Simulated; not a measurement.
# What other settings do to the phonons of (SrO)2(LiCl)2 [001] superlattice, started as rocksalt type, part 2 of 2

Wanted: the effect of changed and faulty phonon settings on (SrO)2(LiCl)2 [001] superlattice, started as rocksalt type.

DFT LDA, scalar-relativistic, plane waves, PAW.

So far. Step 2 (Linear response at the zone centre): Before it was imposed, the acoustic sum rule was missed by 1.3e-4 eV/Å² and the charge sum rule by 0.0086 e. Small misses are needed for a sound result but don't prove that mesh and cutoff are converged. The lowest optical mode is real, 69.8 cm⁻¹.

The structure was built from a prototype and need not be the compound's stable phase.

### Step 3. Test: looser force threshold

The change under test: looser force threshold. Small displacements give small forces, which a loose threshold can swamp. Against the base run the input also has finite displacements, to which this key belongs, in place of linear response, in the unit cell, no field response, no Raman tensors and a cap on SCF iterations.

input.yaml

```yaml
crystal:
  lattice:
    - [2.5022983732, 2.5022983732, 0.0]
    - [-2.5022983732, 2.5022983732, 0.0]
    - [0.0, 0.0, 10.3171677558]
  atoms:
    - { symbol: Cl, position: [0.5, 0.5, 0.5115688079] }
    - { symbol: Cl, position: [0.0, 0.0, 0.7384311921] }
    - { symbol: Li, position: [0.0, 0.0, 0.4589302711] }
    - { symbol: Li, position: [0.5, 0.5, 0.7910697289] }
    - { symbol: O, position: [0.5, 0.5, -0.0013988028] }
    - { symbol: O, position: [0.0, 0.0, 0.2513988028] }
    - { symbol: Sr, position: [0.0, 0.0, 0.0050629087] }
    - { symbol: Sr, position: [0.5, 0.5, 0.2449370913] }
kpoints:
  mp_grid: { grid: [8, 8, 2] }
hamiltonian:
  xc: lda
scf:
  occupations: { method: fixed }
  max_iter: 90
output:
  eigenvalues: true
phonons:
  method: fd
  supercell: [1, 1, 1]
  dr2_threshold: 0.0001
  amplitude: 0.002
```

Launch:

```bash
$ dft run input.yaml --threads 8 --pin off --max-ram 14336MiB --backend cpu --events-out ev --progress --plain --runs-dir out
```

Numbers of over 12 decimals in the logs are rounded to 6 here.

The program printed:

```text
Warning: phonons.dr2_threshold = 1e-4 eV is looser than this run's default, which is 1e-7 eV or tighter. The error in the forces grows as the threshold's square root, so leave the key out unless less accurate forces are enough
[...]
Crystal: 8 atoms, lattice volume = 129.202 Å³
Basis set: ecut = 420 eV, 2519 PW (Γ)
Bands: 34, of which v1, the nominal top of the filled ones, is band 26 counted from 1 (25 counted from 0)
Symmetry: 16 space group operations
k-points: 30 of 128
[...]
SCF iter   1: F=—  HF=-10504.264737 eV  |F-HF|=—  |Δ(HF+E_count)|=         —  Δρ=1.20e-2  dr2=1.81e-1  ethr=1.77e-3  ⟨swp⟩=5.3  Hψ=4228  notcnv=0  defer=147
[...]
SCF iter   6: F=-10504.213379 eV  HF=-10504.213379 eV  |F-HF|=5.45e-8  |Δ(HF+E_count)|=   2.20e-6  Δρ=1.21e-5  dr2=2.61e-7  ethr=3.09e-8  ⟨swp⟩=16.2  Hψ=7783  notcnv=0
SCF 1 converged in 6 iterations: F = -10504.213379 eV  dr2 = 2.61e-7
[...]
Symmetry: 2 space group operations
k-points: 42 of 128 (time reversal used)
[...]
iter 1 solved again at ethr=1.91e-8 eV; its pass at ethr=3.10e-3 eV (dr2=9.93e-6 eV) is discarded
SCF iter   1: F=—  HF=-10504.213374 eV  |F-HF|=—  |Δ(HF+E_count)|=         —  Δρ=1.02e-4  dr2=2.47e-5  ethr=1.91e-8  ⟨swp⟩=3.0  Hψ=6530  notcnv=0  defer=230
eigensolver tolerance schedule calibrated: the retry pair's looser diagonalisation under-reported the residual by θ = 0.60 (0.11/decade); ethr = c·dr2/N_el runs at the constant in force after the calibration composes with the one it found (an armed cap, an earlier calibration), c = 7.6e-2
[...]
SCF iter   2: F=-10504.213364 eV  HF=-10504.213367 eV  |F-HF|=2.91e-6  |Δ(HF+E_count)|=   7.44e-6  Δρ=4.26e-5  dr2=3.82e-6  ethr=1.91e-8  ⟨swp⟩=4.0  Hψ=6756  notcnv=0
SCF 2 converged in 2 iterations: F = -10504.213364 eV  dr2 = 3.82e-6
[...]
SCF iter   2: F=-10504.213366 eV  HF=-10504.213367 eV  |F-HF|=5.82e-7  |Δ(HF+E_count)|=   1.19e-6  Δρ=2.37e-5  dr2=1.02e-6  ethr=8.37e-9  ⟨swp⟩=5.6  Hψ=5711  notcnv=0
SCF 3 converged in 2 iterations: F = -10504.213366 eV  dr2 = 1.02e-6
[...]
SCF iter   2: F=-10504.213370 eV  HF=-10504.213371 eV  |F-HF|=3.77e-7  |Δ(HF+E_count)|=   6.16e-7  Δρ=4.27e-5  dr2=1.46e-6  ethr=8.82e-9  ⟨swp⟩=5.0  Hψ=5282  notcnv=0
SCF 4 converged in 2 iterations: F = -10504.213370 eV  dr2 = 1.46e-6
[...]
SCF iter   2: F=-10504.213370 eV  HF=-10504.213370 eV  |F-HF|=1.36e-7  |Δ(HF+E_count)|=   1.94e-7  Δρ=2.43e-5  dr2=5.87e-7  ethr=3.42e-9  ⟨swp⟩=5.0  Hψ=5099  notcnv=0
SCF 5 converged in 2 iterations: F = -10504.213370 eV  dr2 = 5.87e-7
[...]
SCF iter   2: F=-10504.213375 eV  HF=-10504.213375 eV  |F-HF|=4.57e-7  |Δ(HF+E_count)|=   8.75e-7  Δρ=2.81e-5  dr2=1.13e-6  ethr=8.86e-9  ⟨swp⟩=5.1  Hψ=5380  notcnv=0
SCF 6 converged in 2 iterations: F = -10504.213375 eV  dr2 = 1.13e-6
[...]
SCF iter   2: F=-10504.213377 eV  HF=-10504.213377 eV  |F-HF|=1.31e-7  |Δ(HF+E_count)|=   1.89e-7  Δρ=1.71e-5  dr2=4.63e-7  ethr=2.67e-9  ⟨swp⟩=5.0  Hψ=5052  notcnv=0
SCF 7 converged in 2 iterations: F = -10504.213377 eV  dr2 = 4.63e-7
[...]
SCF iter   2: F=-10504.213373 eV  HF=-10504.213373 eV  |F-HF|=1.40e-7  |Δ(HF+E_count)|=   3.11e-7  Δρ=2.07e-5  dr2=4.67e-7  ethr=3.58e-9  ⟨swp⟩=5.0  Hψ=5253  notcnv=0
SCF 8 converged in 2 iterations: F = -10504.213373 eV  dr2 = 4.67e-7
[...]
SCF iter   2: F=-10504.213373 eV  HF=-10504.213373 eV  |F-HF|=1.60e-9  |Δ(HF+E_count)|=   8.22e-9  Δρ=1.47e-5  dr2=2.45e-7  ethr=1.37e-9  ⟨swp⟩=4.7  Hψ=4717  notcnv=0
SCF 9 converged in 2 iterations: F = -10504.213373 eV  dr2 = 2.45e-7
SCF converged after 6 iterations
Free energy (F): -10504.213379 eV
[...]
Internal energy: -10504.213379 eV  (E = F + TS)
E sigma→0 (E₀):  -10504.213379 eV
Fermi energy:    5.450142 eV
[...]
--- Forces (eV/Å), atoms counted from 1 ---
  atom   1  Cl     0.00000000     0.00000000    -0.00002887
  atom   2  Cl     0.00000000     0.00000000     0.00002887
  atom   3  Li     0.00000000     0.00000000    -0.00076565
  atom   4  Li     0.00000000     0.00000000     0.00076565
  atom   5  O      0.00000000    -0.00000000    -0.00010035
  atom   6  O      0.00000000    -0.00000000     0.00010035
  atom   7  Sr     0.00000000     0.00000000    -0.00034939
  atom   8  Sr     0.00000000     0.00000000     0.00034939
  max |Σ_I F_I| component: 9.82e-25 eV/Å
--- Band table (eV; the first three rows and the last of 30) ---
  k-point 0: bands = [... 22 lower, 5.4323, 5.4323, 5.4456, 5.4456, 8.9975, 10.0270, 10.5590, 11.6653, ... 4 higher]
  k-point 1: bands = [... 22 lower, 5.4201, 5.4201, 5.4501, 5.4501, 9.0028, 10.4573, 10.5290, 11.1470, ... 4 higher]
  k-point 2: bands = [... 22 lower, 5.0754, 5.1209, 5.2342, 5.2567, 9.4373, 10.4642, 10.9345, 11.8897, ... 4 higher]
  k-point 29: bands = [... 22 lower, 5.2640, 5.2640, 5.3024, 5.3024, 9.5037, 9.5037, 11.5493, 11.5493, ... 4 higher]
--- Phonons: 8 displaced members + reference (amplitude 0.002 Å, Σ member SCF iterations 16) ---
  symmetry images taken by strict's conditions (phonons.symmetry_images: auto; settled by no image being taken that strict refuses)
  ASR residual: 8.880e-1 → 0.000e0 eV/Å²; symmetrization residual: 8.804e-2 eV/Å²
  largest component of a force at the reference: 7.7e-4 eV/Å
[...]
density of states and harmonic sums: on the 17×17×6 q-mesh, interpolated from the force constants of a 1×1×1 supercell (no non-analytic term)
  largest difference from the sums on the solved wave vectors: F 4.92e-1 eV, S 7.50e-4 and C_V 2.58e-4 eV/K
  zero-point energy: 0.274543 eV/cell   skipped modes (ω ≤ 0): 6, of them read as no rigid motion or as one in doubt: 3 (4.037e-3 modes/cell left out, lowest -18.90 cm⁻¹)   left out of the sums: 2.40e-4 of the cell's modes: C_V's classical limit lies that fraction below 3 k_B per atom; for a crystal, a wire or a layer, F and S can be off by more, and a phonons.interpolated_qmesh denser along its periods is the remedy for the sampling
```

Run time: 3 s. Hardware: 8 threads of AMD EPYC 9R45 (Zen 5), shared host; peak memory 0.67 GiB; 19 s of CPU time.

The run finished. A setting was moved off its sound value on purpose, so it serves as a test and not as the result.

The fault put into the input: a force threshold too loose for the displacement.

### Step 4. Test: symmetry off

The change under test: symmetry off. The result should not change, only the cost. Against the base run the input also has no field response and no Raman tensors.

input.yaml: that of step 3 with these lines changed.

```diff
@@ -14,2 +14,3 @@
     - { symbol: Sr, position: [0.5, 0.5, 0.2449370913] }
+  symmetry: { detect: false }
 kpoints:
@@ -20,3 +21,2 @@
   occupations: { method: fixed }
-  max_iter: 90
 output:
@@ -24,5 +24,2 @@
 phonons:
-  method: fd
-  supercell: [1, 1, 1]
-  dr2_threshold: 0.0001
-  amplitude: 0.002
+  method: dfpt
```

The program printed:

```text
[...]
Crystal: 8 atoms, lattice volume = 129.202 Å³
Basis set: ecut = 420 eV, 2519 PW (Γ), exchange–correlation on 48×48×144 points (8 copies of the dense FFT grid, shifted against one another)
Bands: 34, of which v1, the nominal top of the filled ones, is band 26 counted from 1 (25 counted from 0)
Symmetry: 1 space group operations
k-points: 68 of 128 (time reversal used)
[...]
SCF iter   1: F=—  HF=-10504.264498 eV  |F-HF|=—  |Δ(HF+E_count)|=         —  Δρ=1.20e-2  dr2=1.82e-1  ethr=1.77e-3  ⟨swp⟩=5.4  Hψ=9541  notcnv=0  defer=334
[...]
SCF iter  10: F=-10504.213383 eV  HF=-10504.213383 eV  |F-HF|=7.28e-12  |Δ(HF+E_count)|=  6.00e-11  Δρ=1.35e-7  dr2=2.27e-11  ethr=1.00e-12  ⟨swp⟩=17.0  Hψ=17599  notcnv=0
SCF 1 converged in 10 iterations: F = -10504.213383 eV  dr2 = 2.27e-11
[...]
SCF converged after 10 iterations
Free energy (F): -10504.213383 eV
[...]
Internal energy: -10504.213383 eV  (E = F + TS)
E sigma→0 (E₀):  -10504.213383 eV
Fermi energy:    5.450218 eV
[...]
--- Band table (eV; the first three rows and the last of 68) ---
  k-point 0: bands = [... 22 lower, 5.4323, 5.4323, 5.4456, 5.4456, 8.9975, 10.0269, 10.5590, 11.6651, ... 4 higher]
  k-point 1: bands = [... 22 lower, 5.4202, 5.4202, 5.4502, 5.4502, 9.0028, 10.4573, 10.5290, 11.1469, ... 4 higher]
  k-point 2: bands = [... 22 lower, 5.0755, 5.1210, 5.2343, 5.2568, 9.4374, 10.4641, 10.9345, 11.8896, ... 4 higher]
  k-point 67: bands = [... 22 lower, 5.2641, 5.2641, 5.3025, 5.3025, 9.5037, 9.5037, 11.5492, 11.5492, ... 4 higher]
[...]
k mesh reduced under 1 symmetry operation, with k and −k counted as one. Each operation leaves every solved perturbation unchanged. A smaller set is not used because the run's symmetry group and k mesh have no further operation
  ASR residual: 1.748e-4 → 0.000e0 eV/Å²; symmetrization residual: 1.448e-6 eV/Å²
[...]
non-analytic LO–TO correction: not included (Born effective charges unavailable; polar crystals: no LO–TO splitting at Γ)
```

Elapsed: 28 s, on 8 threads; peak memory 1.3 GiB.

This step gave:

| Property | Result |
| --- | --- |
| sum-rule residual before enforcement | 1.75e-4 eV/Å² |

Without the LO-TO term. Patterns of degenerate modes are one choice out of their space. The modes at Γ (shares of kinetic energy by element, %):

| mode | frequency (cm⁻¹) | symmetry | Cl % | Li % | O % | Sr % |
| --- | --- | --- | --- | --- | --- | --- |
| 1 | 0.0 | acoustic | 24 | 5 | 11 | 60 |
| 2 | 0.0 | acoustic | 24 | 5 | 11 | 60 |
| 3 | 0.0 | acoustic | 24 | 5 | 11 | 60 |
| 4 | 69.8 | Eu | 74 | 0 | 1 | 25 |
| 5 | 69.8 | Eu | 74 | 0 | 1 | 25 |
| 6 | 92.5 | Eg | 19 | 6 | 9 | 65 |
| 7 | 92.5 | Eg | 19 | 6 | 9 | 65 |
| 8 | 114.5 | Eg | 78 | 0 | 1 | 21 |
| 9 | 114.5 | Eg | 78 | 0 | 1 | 21 |
| 10 | 137.4 | A2u | 0 | 73 | 27 | 0 |
| 11 | 138.9 | A1g | 37 | 13 | 3 | 47 |
| 12 | 209.8 | A1g | 15 | 41 | 7 | 38 |
| 13 | 216.4 | A2u | 71 | 0 | 0 | 29 |
| 14 | 222.0 | Eu | 2 | 64 | 22 | 11 |
| 15 | 222.0 | Eu | 2 | 64 | 22 | 11 |
| 16 | 225.1 | Eg | 2 | 69 | 18 | 11 |
| 17 | 225.1 | Eg | 2 | 69 | 18 | 11 |
| 18 | 277.9 | Eu | 0 | 31 | 65 | 4 |
| 19 | 277.9 | Eu | 0 | 31 | 65 | 4 |
| 20 | 283.1 | Eg | 0 | 25 | 72 | 3 |
| 21 | 283.1 | Eg | 0 | 25 | 72 | 3 |
| 22 | 290.8 | A1g | 29 | 35 | 36 | 0 |
| 23 | 339.7 | A1g | 19 | 12 | 54 | 15 |
| 24 | 352.3 | A2u | 5 | 22 | 62 | 11 |

With symmetry off the modes at Γ move by less than 0.1 cm⁻¹.

### Step 5. What came out

```json
{"highest optical mode at the zone centre (no LO-TO term), base": "352 cm⁻¹", "lowest optical zone-centre mode, base": "69.8 cm⁻¹", "highest optical mode at the zone centre (no LO-TO term), symmetry off": "352 cm⁻¹", "lowest optical zone-centre mode, symmetry off": "69.8 cm⁻¹"}
```

What this shows: Of the tests that ran, the largest move (25.9 cm⁻¹) comes with looser force threshold. With finite displacements and looser force threshold in place of linear response, the modes at Γ move by up to 25.9 cm⁻¹, and the result is not to be trusted. With symmetry off the modes at Γ move by less than 0.1 cm⁻¹. The starting cell was built on a prototype and not taken from a measurement, so the phase need not exist. These are harmonic frequencies at zero temperature: anharmonic shifts, linewidths and thermal expansion are left out.

[Logs are printed without paths, hosts, clocks, repeated set-up lines and the standing remarks that a program may print on its own settings, such as how far it seeks lower states.]

[Hosts, paths, dates, database ids (printed as entryN), source tags and the programs' standing remarks are cut or masked in the printed files.]
